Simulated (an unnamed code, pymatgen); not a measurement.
## What does Ca₂ScP₂ look like in a diffractometer?

Space group P-3m1 (no. 164), a = 4.0014 Å, c = 9.8028 Å.

```csv
site,atom,x,y,z
1a,Sc,0,0,0
2d,Ca,1/3,2/3,0.3044
2d,P,1/3,2/3,0.8512
```

The structure is made up (other elements in a known structure type) and was relaxed with DFT (PBE) in that symmetry; it need not be stable.

Q: Which lines appear with X-rays of λ = 0.6887 Å between 2° and 25°, and how strong are they (lines of intensity 0.5 or more; no thermal factor)?

```tsv
2θ (°)	d (Å)	I	hkl
4.026	9.8028	57.6	001
8.057	4.9014	6.3	002
11.406	3.4653	4.2	100
12.099	3.2676	4.9	003
12.100	3.2672	19.8	011
13.980	2.8296	100.0	102
16.657	2.3774	16.2	103
19.820	2.0009	30.3	014
19.821	2.0007	39.0	110
20.232	1.9606	0.6	005
20.234	1.9603	5.6	111
21.427	1.8523	2.5	112
22.927	1.7327	0.6	200
23.285	1.7064	12.5	015
23.286	1.7063	4.5	113
23.287	1.7062	3.0	201
24.335	1.6338	3.3	006
24.338	1.6336	19.2	022
```

The strongest lines are 102 at 13.98°, 001 at 4.03° and 110 at 19.82°. Calculated with pymatgen: kinematic powder X-ray diffraction, neutral independent atoms without anomalous dispersion, Lorentz-polarisation factor of an unpolarised beam without monochromator. In this Laue class inequivalent planes fall at the same angle; a line is named by one strong member, which may differ between radiations.

Intensity goes as |F|² × multiplicity × Lorentz-polarisation factor, with F = Σ f exp(−B s²) × Σ exp 2πi(hx + ky + lz) over the elements, s = sin θ/λ (f in electrons):

| hkl | s (Å⁻¹) | Sc: f·T × phase sum | Ca: f·T × phase sum | P: f·T × phase sum | abs F | m | LP | I |
| --- | --- | --- | --- | --- | --- | --- | --- | --- |
| 102 | 0.177 | 15.83 × (1.00) | 14.96 × (1.87) | 10.90 × (1.95) | 65.0 | 6 | 132.1 | 100.0 |
| 005 | 0.255 | 13.55 × (1.00) | 12.79 × (-1.98) | 9.25 × (-0.08) | 12.5 | 2 | 61.9 | 0.6 |
| 002 | 0.102 | 18.28 × (1.00) | 17.26 × (-1.55) | 13.07 × (-0.59) | 16.2 | 2 | 402.2 | 6.3 |

For 102, |F| is 96 % of what all atoms in phase would give; for 005 it is 22 %.

Q: Which lines appear with neutrons of λ = 1.622 Å between 5° and 80°, and how strong are they (lines of intensity 0.5 or more; isotropic B of 0.3 Å² (Sc), 0.35 Å² (Ca) and 0.42 Å² (P))?

```tsv
2θ (°)	d (Å)	I	hkl
9.491	9.8028	92.9	001
27.069	3.4653	0.9	100
28.741	3.2676	5.1	003
28.745	3.2672	31.8	101
33.311	2.8296	100.0	102
38.650	2.4507	0.8	004
39.892	2.3774	32.5	103
47.822	2.0009	43.0	014
47.827	2.0007	53.4	110
48.877	1.9603	23.4	111
56.754	1.7064	27.6	015
56.758	1.7063	9.0	113
56.760	1.7062	9.2	201
59.523	1.6338	7.3	006
59.531	1.6336	35.2	022
63.106	1.5498	2.2	114
63.984	1.5308	14.3	023
66.569	1.4778	2.5	106
69.952	1.4148	23.0	204
70.778	1.4004	7.5	007
77.309	1.2984	1.6	017
77.314	1.2983	17.3	205
77.319	1.2982	11.7	211
79.714	1.2655	28.4	116
79.721	1.2654	45.8	212
```

The strongest lines are 102 at 33.31°, 001 at 9.49° and 110 at 47.83°. Calculated with pymatgen: kinematic powder neutron diffraction, constant wavelength, bound coherent scattering lengths of natural elements, Lorentz factor 1/(sin² θ cos θ), nuclear scattering alone. In this Laue class inequivalent planes fall at the same angle; a line is named by one strong member, which may differ between radiations.

Scattering powers: Sc Z = 21, b = 12.29 fm, Ca Z = 20, b = 4.7 fm and P Z = 15, b = 5.13 fm.

Run times and hardware (Ca2ScP2), all on 4 threads of Intel Xeon Platinum 8375C at 2.90GHz (Ice Lake), shared host:

| program | run | level | atoms | k-mesh | cutoff | wall time |
| --- | --- | --- | --- | --- | --- | --- |
| pymatgen | X-ray powder pattern | – | – | – | – | 1.2 s |
| pymatgen | neutron powder pattern | – | – | – | – | 1.2 s |
| unnamed code | cell relaxation | PBE | 5 | 7×7×4 | 420 eV | 23 s |

[Logs are printed without paths, hosts, clocks, repeated set-up lines and the standing remarks that a program may print on its own settings, such as how far it seeks lower states.]

[A formula made up here can match a known compound.]
